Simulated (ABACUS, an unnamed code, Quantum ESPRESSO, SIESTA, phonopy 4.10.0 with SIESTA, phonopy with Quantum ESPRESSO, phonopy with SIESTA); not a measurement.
# KSi3 (Pm-3m): modes at Γ in several programs, part 2 of 2

Wanted: relaxed cell and Γ modes of KSi3 (Pm-3m), from more than one program.

Quantum ESPRESSO 7.5; DFT PBE, scalar-relativistic, plane waves, PseudoDojo norm-conserving pseudopotentials (first level; the others are named where they enter).

So far. Step 5 (Displaced cells, Quantum ESPRESSO PBE (own cell)): The largest force components lie between 0.027 and 0.070 eV/Å. Step 6 (Force constants by phonopy, Quantum ESPRESSO PBE (own …): The lowest optical mode at Γ is imaginary, 224i cm⁻¹.

The structure was built from a prototype and need not be the compound's stable phase.

## 7. Relaxing the cell, SIESTA PBE TZP

A level has its own equilibrium cell, which is sought here; levels that aren't relaxed below take the first one's cell. Strictly confined atomic orbitals (TZP) keep the basis small; forces then carry an error of the basis and a ripple from the real-space grid.

This step: DFT PBE, numerical atomic orbitals (TZP), PseudoDojo norm-conserving pseudopotentials converted to PSML (SIESTA 5.4.2).

The input, relax.py:

```python
import os
import numpy as np
from ase.io import read, write
from ase.units import Rydberg
from ase.calculators.siesta import Siesta
from ase.calculators.siesta.parameters import Species
from ase.constraints import FixSymmetry
from ase.optimize import BFGS
from ase.filters import FrechetCellFilter

def calculator(label):
    return Siesta(label='siesta', directory=label, command='mpirun -n 2 siesta < PREFIX.fdf > PREFIX.out', xc='PBE', basis_set='TZP',
                  energy_shift=0.005 * Rydberg, mesh_cutoff=800 * Rydberg, spin='non-polarized', pseudo_path=os.path.abspath('pseudo'), symlink_pseudos=True,
                  species=[Species(symbol=e, basis_set='TZP', pseudopotential=e + '.psml') for e in ['K', 'Si']],
                  fdf_arguments={'kgrid.MonkhorstPack': ['10 0 0 0.0', '0 10 0 0.0', '0 0 10 0.0'], 'SCF.DM.Tolerance': 1e-6, 'MaxSCFIterations': 200, 'SCF.MustConverge': True,
                                 'ElectronicTemperature': '0.1 eV', 'SCF.Mixer.Weight': 0.2, 'SCF.Mixer.History': 8, 'Diag.ParallelOverK': True,
                                 'Grid.CellSampling': ['0.5 0.5 0.0', '0.5 0.0 0.5', '0.0 0.5 0.5']})

atoms = read('POSCAR')
atoms.set_constraint(FixSymmetry(atoms, symprec=1e-3))
atoms.calc = calculator('relax')
opt = BFGS(FrechetCellFilter(atoms), trajectory='relax.traj')
if not opt.run(fmax=0.002, steps=80):
    raise RuntimeError('relaxation not converged')
print('cell', atoms.cell.cellpar().round(4), 'volume per atom', round(atoms.get_volume() / len(atoms), 4))
```

The input, POSCAR:

```
K  Si
 1.0000000000000000
     4.2931580000000018    0.0000000000000000    0.0000000000000000
     0.0000000000000000    4.2931580000000018    0.0000000000000000
     0.0000000000000000    0.0000000000000000    4.2931580000000018
 K   Si 
   1   3
Direct
  0.0000000000000000  0.0000000000000000  0.0000000000000000
  0.0000000000000000  0.5000000000000000  0.5000000000000000
  0.5000000000000000  0.0000000000000000  0.5000000000000000
  0.5000000000000000  0.5000000000000000  0.0000000000000000
```

The run is started by

```bash
$ python relax.py
```

The program printed:

```text
[clock times left out]
Step          Energy          fmax
BFGS:    0    -1159.158974        0.388572
BFGS:    1    -1159.165179        0.358047
BFGS:    2    -1159.203883        0.055461
BFGS:    3    -1159.204892        0.001741
cell [ 4.3827  4.3827  4.3827 90.     90.     90.    ] volume per atom 21.0462
```

Relaxation path:

| step | energy less that of the first step (eV) | volume (Å³) |
| --- | --- | --- |
| 1 | 0.0000 | 79.13 |
| 2 | -0.0062 | 79.46 |
| 3 | -0.0449 | 83.43 |
| 4 | -0.0459 | 84.18 |

| conventional cell, symmetrised | before | after | change |
| --- | --- | --- | --- |
| a (Å) | 4.293 | 4.383 | +2.1 % |
| b (Å) | 4.293 | 4.383 | +2.1 % |
| c (Å) | 4.293 | 4.383 | +2.1 % |
| volume (Å³/atom) | 19.78 | 21.05 | +6.4 % |

Final coordinates:

```cif
data_structure
_symmetry_space_group_name_H-M 'P 1'
_symmetry_Int_Tables_number 1
_cell_length_a 4.3827
_cell_length_b 4.3827
_cell_length_c 4.3827
_cell_angle_alpha 90.000
_cell_angle_beta 90.000
_cell_angle_gamma 90.000
_cell_volume 84.18
loop_
_atom_site_label
_atom_site_type_symbol
_atom_site_fract_x
_atom_site_fract_y
_atom_site_fract_z
_atom_site_occupancy
K1 K 0.00000 0.00000 0.00000 1
Si2 Si 0.00000 0.50000 0.50000 1
Si3 Si 0.50000 0.00000 0.50000 1
Si4 Si 0.50000 0.50000 0.00000 1
```

Worked out from the results:

```yaml
volume_per_atom: 21.05 Å³
```

Its volume is 6.4 % above that of the first level, more than one functional should allow: the basis or the potentials of one of the two are at fault.

## 8. Forces on displaced atoms, SIESTA PBE TZP (own cell)

The input, forces.py:

```python
import os
import numpy as np
from ase.io import read, write
from ase.units import Rydberg
from ase.calculators.siesta import Siesta
from ase.calculators.siesta.parameters import Species
from glob import glob

def calculator(label):
    return Siesta(label='siesta', directory=label, command='mpirun -n 2 siesta < PREFIX.fdf > PREFIX.out', xc='PBE', basis_set='TZP',
                  energy_shift=0.005 * Rydberg, mesh_cutoff=800 * Rydberg, spin='non-polarized', pseudo_path=os.path.abspath('pseudo'), symlink_pseudos=True,
                  species=[Species(symbol=e, basis_set='TZP', pseudopotential=e + '.psml') for e in ['K', 'Si']],
                  fdf_arguments={'kgrid.MonkhorstPack': ['10 0 0 0.0', '0 10 0 0.0', '0 0 10 0.0'], 'SCF.DM.Tolerance': 1e-6, 'MaxSCFIterations': 200, 'SCF.MustConverge': True,
                                 'ElectronicTemperature': '0.1 eV', 'SCF.Mixer.Weight': 0.2, 'SCF.Mixer.History': 8, 'Diag.ParallelOverK': True,
                                 'Grid.CellSampling': ['0.5 0.5 0.0', '0.5 0.0 0.5', '0.0 0.5 0.5']})

forces = []
for name in sorted(glob('POSCAR-*')):
    atoms = read(name, format='vasp')
    atoms.calc = calculator(name.replace('POSCAR', 'disp'))
    forces.append(atoms.get_forces())
    print(name, 'energy', round(atoms.get_potential_energy(), 6), 'eV  largest force', round(float(abs(forces[-1]).max()), 5), 'eV/A', flush=True)
np.save('forces.npy', np.array(forces))
```

The input, POSCAR:

```
K  Si
 1.0000000000000000
     4.3827307999999983    0.0000000000000000    0.0000000000000000
     0.0000000000000000    4.3827307999999983    0.0000000000000000
     0.0000000000000000    0.0000000000000000    4.3827307999999983
 K   Si 
   1   3
Direct
  0.0000000000000000  0.0000000000000000  0.0000000000000000
  0.0000000000000000  0.5000000000000000  0.5000000000000000
  0.5000000000000000  0.0000000000000000  0.5000000000000000
  0.5000000000000000  0.5000000000000000  0.0000000000000000
```

The input, displace.py:

```python
import phonopy
from phonopy.interface.calculator import read_crystal_structure, write_supercells_with_displacements

cell, info = read_crystal_structure('POSCAR', interface_mode='vasp')
ph = phonopy.Phonopy(cell, supercell_matrix=[1, 1, 1], primitive_matrix='P')
ph.generate_displacements(distance=0.01)
write_supercells_with_displacements('vasp', ph.supercell, ph.supercells_with_displacements)
ph.save('phonopy_disp.yaml')
print(len(ph.supercells_with_displacements), 'displaced supercells of', len(ph.supercell), 'atoms')
```

The run is started by

```bash
$ python displace.py
$ python forces.py
```

The program printed:

```text
POSCAR-001 energy -1159.138468 eV  largest force 0.07631 eV/A
POSCAR-002 energy -1159.138903 eV  largest force 0.02832 eV/A
```

Worked out from the results:

```
net force left over, by displaced cell : 9.00e-5, 3.00e-5 eV/Å
```

The largest force components lie between 0.028 and 0.076 eV/Å.

## 9. From forces to phonons, SIESTA PBE TZP (own cell)

The input, phonons.py:

```python
import numpy as np
import phonopy

ph = phonopy.load('phonopy_disp.yaml', produce_fc=False, is_nac=False)
f = np.load('forces.npy')
ph.forces = f - f.mean(axis=1, keepdims=True)
ph.produce_force_constants()
ph.symmetrize_force_constants()
ph.run_qpoints([[0, 0, 0]])
print('THz', np.round(ph.qpoints.frequencies[0], 3))
ph.set_irreps([0, 0, 0], degeneracy_tolerance=0.05)
ph.show_irreps()
```

The run is started by

```bash
$ python phonons.py
```

The program printed:

```text
THz [-6.855 -6.855 -6.855 -0.    -0.     0.     3.959  3.959  3.959  8.831
  8.831  8.831]

-------------------------------
  Irreducible representations
-------------------------------
q-point: [0. 0. 0.]
Point group: m-3m
Point group at q-point: m-3m

Original rotation matrices:

     1         2         3         4         5         6
 --------  --------  --------  --------  --------  --------
  1  0  0  -1  0  0   0 -1  0   0  1  0  -1  0  0   1  0  0
  0  1  0   0 -1  0   1  0  0  -1  0  0   0 -1  0   0  1  0
  0  0  1   0  0 -1   0  0  1   0  0 -1   0  0  1   0  0 -1

     7         8         9        10        11        12
 --------  --------  --------  --------  --------  --------
  0  1  0   0 -1  0   1  0  0  -1  0  0   0 -1  0   0  1  0
 -1  0  0   1  0  0   0 -1  0   0  1  0  -1  0  0   1  0  0
  0  0  1   0  0 -1   0  0 -1   0  0  1   0  0 -1   0  0  1

    13        14        15        16        17        18
 --------  --------  --------  --------  --------  --------
 -1  0  0   1  0  0   0  1  0   0 -1  0   0  0  1   0  0 -1
  0  1  0   0 -1  0   1  0  0  -1  0  0   1  0  0  -1  0  0
  0  0 -1   0  0  1   0  0 -1   0  0  1   0  1  0   0 -1  0

    19        20        21        22        23        24
 --------  --------  --------  --------  --------  --------
  0  0  1   0  0 -1   0  0  1   0  0 -1   0  0  1   0  0 -1
  0 -1  0   0  1  0  -1  0  0   1  0  0   0  1  0   0 -1  0
  1  0  0  -1  0  0   0 -1  0   0  1  0  -1  0  0   1  0  0

    25        26        27        28        29        30
 --------  --------  --------  --------  --------  --------
  0  0 -1   0  0  1   0  0 -1   0  0  1   0  0 -1   0  0  1
  1  0  0  -1  0  0   0 -1  0   0  1  0  -1  0  0   1  0  0
  0 -1  0   0  1  0  -1  0  0   1  0  0   0  1  0   0 -1  0

    31        32        33        34        35        36
 --------  --------  --------  --------  --------  --------
  0  0 -1   0  0  1   0  1  0   0 -1  0   1  0  0  -1  0  0
[...]
37        38        39        40        41        42
 --------  --------  --------  --------  --------  --------
[...]
43        44        45        46        47        48
 --------  --------  --------  --------  --------  --------
[...]
Transformation matrix:

 1.000  0.000  0.000
 0.000  1.000  0.000
 0.000  0.000  1.000

Rotation matrices after transformation matrix:

     E         i        C4        S4       C4^2       sgh
 --------  --------  --------  --------  --------  --------
[...]
C4        S4       C4^2       sgh       C2        sgd
 --------  --------  --------  --------  --------  --------
[...]
C4^2       sgh       C2        sgd       C3        S6
 --------  --------  --------  --------  --------  --------
[...]
C2        sgd       C3        S6        C4        S4
 --------  --------  --------  --------  --------  --------
[...]
C3        S6        C2        sgd       C3        S6
 --------  --------  --------  --------  --------  --------
[...]
C4        S4        C3        S6        C4        S4
 --------  --------  --------  --------  --------  --------
[...]
0  1  0   0 -1  0   0  0  1   0  0 -1   0  0  1   0  0 -1
  1  0  0  -1  0  0   1  0  0  -1  0  0   0 -1  0   0  1  0

    C3        S6        C2        sgd       C3        S6
 --------  --------  --------  --------  --------  --------
  0 -1  0   0  1  0  -1  0  0   1  0  0   0 -1  0   0  1  0
  0  0  1   0  0 -1   0  0  1   0  0 -1   0  0 -1   0  0  1
 -1  0  0   1  0  0   0  1  0   0 -1  0   1  0  0  -1  0  0

    C2        sgd       C3        S6        C4        S4
 --------  --------  --------  --------  --------  --------
 -1  0  0   1  0  0   0  1  0   0 -1  0   1  0  0  -1  0  0
  0  0 -1   0  0  1   0  0 -1   0  0  1   0  0 -1   0  0  1
  0 -1  0   0  1  0  -1  0  0   1  0  0   0  1  0   0 -1  0

Character table:

  1 (  -6.855): T1u
    ( 3,   0.0) ( 3, 180.0) ( 1,   0.0) ( 1, 180.0) ( 1, 180.0) ( 1,   0.0)
    ( 1,   0.0) ( 1, 180.0) ( 1, 180.0) ( 1,   0.0) ( 1, 180.0) ( 1,   0.0)
    ( 1, 180.0) ( 1,   0.0) ( 1, 180.0) ( 1,   0.0) ( 0,   0.0) ( 0,   0.0)
    ( 1, 180.0) ( 1,   0.0) ( 0,   0.0) ( 0,   0.0) ( 1,   0.0) ( 1, 180.0)
    ( 0,   0.0) ( 0,   0.0) ( 1, 180.0) ( 1,   0.0) ( 0,   0.0) ( 0,   0.0)
    ( 1,   0.0) ( 1, 180.0) ( 0,   0.0) ( 0,   0.0) ( 1,   0.0) ( 1, 180.0)
    ( 0,   0.0) ( 0,   0.0) ( 1, 180.0) ( 1,   0.0) ( 0,   0.0) ( 0,   0.0)
    ( 1, 180.0) ( 1,   0.0) ( 0,   0.0) ( 0,   0.0) ( 1,   0.0) ( 1, 180.0)

  4 (  -0.000): T1u
    ( 3,   0.0) ( 3, 180.0) ( 1,   0.0) ( 1, 180.0) ( 1, 180.0) ( 1,   0.0)
    ( 1,   0.0) ( 1, 180.0) ( 1, 180.0) ( 1,   0.0) ( 1, 180.0) ( 1,   0.0)
    ( 1, 180.0) ( 1,   0.0) ( 1, 180.0) ( 1,   0.0) ( 0,   0.0) ( 0,   0.0)
    ( 1, 180.0) ( 1,   0.0) ( 0,   0.0) ( 0,   0.0) ( 1,   0.0) ( 1, 180.0)
    ( 0,   0.0) ( 0,   0.0) ( 1, 180.0) ( 1,   0.0) ( 0,   0.0) ( 0,   0.0)
    ( 1,   0.0) ( 1, 180.0) ( 0,   0.0) ( 0,   0.0) ( 1,   0.0) ( 1, 180.0)
    ( 0,   0.0) ( 0,   0.0) ( 1, 180.0) ( 1,   0.0) ( 0,   0.0) ( 0,   0.0)
    ( 1, 180.0) ( 1,   0.0) ( 0,   0.0) ( 0,   0.0) ( 1,   0.0) ( 1, 180.0)

  7 (   3.959): T2u
[...]
10 (   8.831): T1u
    ( 3,   0.0) ( 3, 180.0) ( 1,   0.0) ( 1, 180.0) ( 1, 180.0) ( 1,   0.0)
    ( 1,   0.0) ( 1, 180.0) ( 1, 180.0) ( 1,   0.0) ( 1, 180.0) ( 1,   0.0)
    ( 1, 180.0) ( 1,   0.0) ( 1, 180.0) ( 1,   0.0) ( 0,   0.0) ( 0,   0.0)
    ( 1, 180.0) ( 1,   0.0) ( 0,   0.0) ( 0,   0.0) ( 1,   0.0) ( 1, 180.0)
    ( 0,   0.0) ( 0,   0.0) ( 1, 180.0) ( 1,   0.0) ( 0,   0.0) ( 0,   0.0)
    ( 1,   0.0) ( 1, 180.0) ( 0,   0.0) ( 0,   0.0) ( 1,   0.0) ( 1, 180.0)
    ( 0,   0.0) ( 0,   0.0) ( 1, 180.0) ( 1,   0.0) ( 0,   0.0) ( 0,   0.0)
    ( 1, 180.0) ( 1,   0.0) ( 0,   0.0) ( 0,   0.0) ( 1,   0.0) ( 1, 180.0)
```

Numbers from this step:

```
highest optical zone-centre mode (no LO-TO term) : 294.6 cm⁻¹
lowest optical zone-centre mode                  : -228.7 cm⁻¹
```

No LO-TO term; unit eigenvectors of the mass-weighted matrix. Modes at Γ, with each element's share of the kinetic energy (negative means imaginary):

| mode | frequency (cm⁻¹) | symmetry | K % | Si % |
| --- | --- | --- | --- | --- |
| 1 | -228.7 | T1u | 4 | 96 |
| 2 | -228.7 | T1u | 4 | 96 |
| 3 | -228.7 | T1u | 4 | 96 |
| 4 | 0.0 | T1u | 32 | 68 |
| 5 | 0.0 | T1u | 32 | 68 |
| 6 | 0.0 | T1u | 32 | 68 |
| 7 | 132.1 | T2u | 0 | 100 |
| 8 | 132.1 | T2u | 0 | 100 |
| 9 | 132.1 | T2u | 0 | 100 |
| 10 | 294.6 | T1u | 64 | 36 |
| 11 | 294.6 | T1u | 64 | 36 |
| 12 | 294.6 | T1u | 64 | 36 |

The highest optical mode goes from 282 cm⁻¹ in the first level to 295 cm⁻¹, in a cell 6.4 % larger.

## 10. Side by side: Quantum ESPRESSO PBE PseudoDojo 66 (own cell) and SIESTA PBE TZP (own cell)

Both runs label their modes, so like is set beside like.

Numbers from this step:

* root-mean-square difference: 14.61 cm⁻¹
* largest difference: 21.39 cm⁻¹

Optical modes, paired by symmetry label. Frequencies side by side, by row:

| q (reciprocal lattice) | mode | Quantum ESPRESSO PBE PseudoDojo 66 (own cell) (cm⁻¹) | SIESTA PBE TZP (own cell) (cm⁻¹) |
| --- | --- | --- | --- |
| 0 0 0 | 1 | -224.2 | -228.7 |
| 0 0 0 | 2 | -224.2 | -228.7 |
| 0 0 0 | 3 | -224.2 | -228.7 |
| 0 0 0 | 7 | 110.7 | 132.1 |
| 0 0 0 | 8 | 110.7 | 132.1 |
| 0 0 0 | 9 | 110.7 | 132.1 |
| 0 0 0 | 10 | 281.8 | 294.6 |
| 0 0 0 | 11 | 281.8 | 294.6 |
| 0 0 0 | 12 | 281.8 | 294.6 |

The largest difference on the solved modes is 21.4 cm⁻¹, 7.6 % of the first level's highest frequency, on a mode that goes from 111 to 132 cm⁻¹.

## 11. All levels side by side

Results are set side by side.

Optical modes at the zone centre, no LO-TO term. Levels:

| level | volume (Å³/atom) | highest (cm⁻¹) | median (cm⁻¹) | lowest optical (cm⁻¹) | imaginary modes |
| --- | --- | --- | --- | --- | --- |
| Quantum ESPRESSO PBE PseudoDojo 66 (own cell) | 19.78 | 281.8 | 110.7 | -224.2 | 3 |
| SIESTA PBE TZP (own cell) | 21.05 | 294.6 | 132.1 | -228.7 | 3 |

The highest mode spans 281.8 to 294.6 cm⁻¹ over the rows.

## 12. Summary of results

```json
{
 "space group after relaxation": "Pm-3m",
 "highest and lowest optical mode, Quantum ESPRESSO PBE PseudoDojo 66 (own cell)": "282 and -224 cm⁻¹",
 "highest and lowest optical mode, SIESTA PBE TZP (own cell)": "295 and -229 cm⁻¹",
 "highest optical zone-centre mode (no LO-TO term) (first level)": "281.8 cm⁻¹"
}
```

With Quantum ESPRESSO PBE the optical modes of KSi3 at the zone centre run from 224i to 282 cm⁻¹, so the structure is a saddle point at this level. Each in its own relaxed cell, SIESTA PBE TZP misses Quantum ESPRESSO PBE PseudoDojo 66 by 5.2 % of its highest frequency (root mean square). Imaginary modes count as negative numbers here; near zero a small change of the force constants moves a frequency far, so these shares overstate differences in soft modes and another measure could rank the levels otherwise. No phonons were obtained from ABACUS PBE. Every level has imaginary modes at the zone centre, so this structure is a saddle point. These are harmonic frequencies at zero temperature: anharmonic shifts and linewidths and thermal expansion are left out. In a metal the frequencies hang on the k mesh and the smearing, most of all near Kohn anomalies. The runs are without spin polarisation, although the cell has an odd electron count or an open d or f shell, so a magnetic state was not tested. The structure is a hypothetical one, built on a prototype. The electrons are smeared by 0.1 eV in the forces, which acts like an electron temperature; in a metal or semimetal, modes can move by several per cent with it and with the k mesh.

[Host names and launcher messages were left out of these logs when they were recorded.]

[Logs are printed without paths, hosts, clocks, repeated set-up lines and the standing remarks that a program may print on its own settings, such as how far it seeks lower states.]

[Hosts, paths, dates, database ids (printed as entryN), source tags and the programs' standing remarks are cut or masked in the printed files.]
